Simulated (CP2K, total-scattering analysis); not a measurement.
# Al2O3: neutron weights and totals by hand

A simulated model of Al2O3 at 2500 K, fixed volume, from ab initio molecular dynamics with CP2K (PBE, Gaussian and plane waves, DZVP-MOLOPT-SR basis, GTH potentials, 400 Ry, CSVR thermostat, no spin, fixed volume). The average runs over 0.63 ps of 70 atoms, so shells between rare elements are rough. Mean temperature 2443 K, largest m.s.d. 1.55 Å², energy drift -12 meV an atom (last third less first, no steady trend); the first quarter of the run is discarded. Start: last frame of a classical run of this cell at the same density and temperature. So short a stretch relaxes bonds and nearest shells but still remembers its start. It is a liquid as far as so short a run tells. Atom fractions Al 0.4000, O 0.6000; masses Al 26.982, O 15.999 u; density 2.8500 g/cm³; coherent lengths Al 3.449, O 5.8037 fm. Faber–Ziman partials at a few Q:

| Q (Å⁻¹) | S O–O | S Al–O | S Al–Al |
| --- | --- | --- | --- |
| 2.70 | 2.639 | -0.936 | 1.963 |
| 3.80 | 0.606 | 1.501 | 0.789 |
| 4.50 | 1.039 | 1.553 | 1.247 |

The pair function g(AlO), r in Å, every 0.06 Å up to its first minimum: 1.47 0.03, 1.53 0.21, 1.59 0.98, 1.65 2.45, 1.71 3.93, 1.77 5.17, 1.83 5.02, 1.89 4.15, 1.95 3.27, 2.01 2.25, 2.07 1.58, 2.13 1.16, 2.19 0.96, 2.25 0.64, 2.31 0.51, 2.37 0.47, 2.43 0.39, 2.49 0.31, 2.55 0.29, 2.61 0.24, 2.67 0.24.

**Tasks.** (a) The number density. (b) The neutron weights. (c) The neutron S(Q) at the listed Q. (d) The Bhatia–Thornton terms S_NN and S_CC there. (e) The number of O around Al.

(a) The mean mass is 0.4000×26.982 + 0.6000×15.999 = 20.392 u, so ρ₀ = 2.8500/(20.392 × 1.66054) = 0.08417 Å⁻³.

(b) ⟨b⟩ = 0.4000×3.449 + 0.6000×5.8037 = 4.862 fm. The weight of a pair is ci cj bi bj (2 − δij)/⟨b⟩²: O–O 0.513, Al–O 0.406, Al–Al 0.081; they sum to 1.000.

(c) S = 1 + Σ w (Sij − 1). At 2.70 Å⁻¹: 1 + 0.841 − 0.787 + 0.078 = 1.132; O–O pushes up most; Al–O pulls down most. At 3.80 Å⁻¹: 1 − 0.202 + 0.204 − 0.017 = 0.985; Al–O pushes up most; O–O pulls down most. At 4.50 Å⁻¹: 1 + 0.020 + 0.225 + 0.020 = 1.265; Al–O pushes up most.

(d) S_NN = c₁²S₁₁ + c₂²S₂₂ + 2c₁c₂S₁₂ and S_CC = c₁c₂[1 + c₁c₂(S₁₁ + S₂₂ − 2S₁₂)], with 1 = Al: 2.70 Å⁻¹: S_NN = 0.81, S_CC/(c₁c₂) = 2.55; 3.80 Å⁻¹: S_NN = 1.06, S_CC/(c₁c₂) = 0.61; 4.50 Å⁻¹: S_NN = 1.32, S_CC/(c₁c₂) = 0.80. A random mixture has S_CC/(c₁c₂) = 1; a value well above it means concentration waves of period 2π/Q: alternation near the main peak or below it, clustering toward Q = 0.

(e) n = 4πρ₀ c(O) Σ r² g Δr. The sum Σ r² g over the listed points is 125.2 Å², so n = 4π × 0.08417 × 0.6000 × 125.2 × 0.06 = 4.77; counting pairs in the frames up to 2.68 Å gives 4.76. By balance, each O has n c(Al)/c(O) = 3.18 Al.

Cost of the run (CP2K, dynamics, PBE, Al2O3, 70 atoms, basis DZVP): 72 min of wall time on 8 MPI ranks of Arm Neoverse V1, shared host.
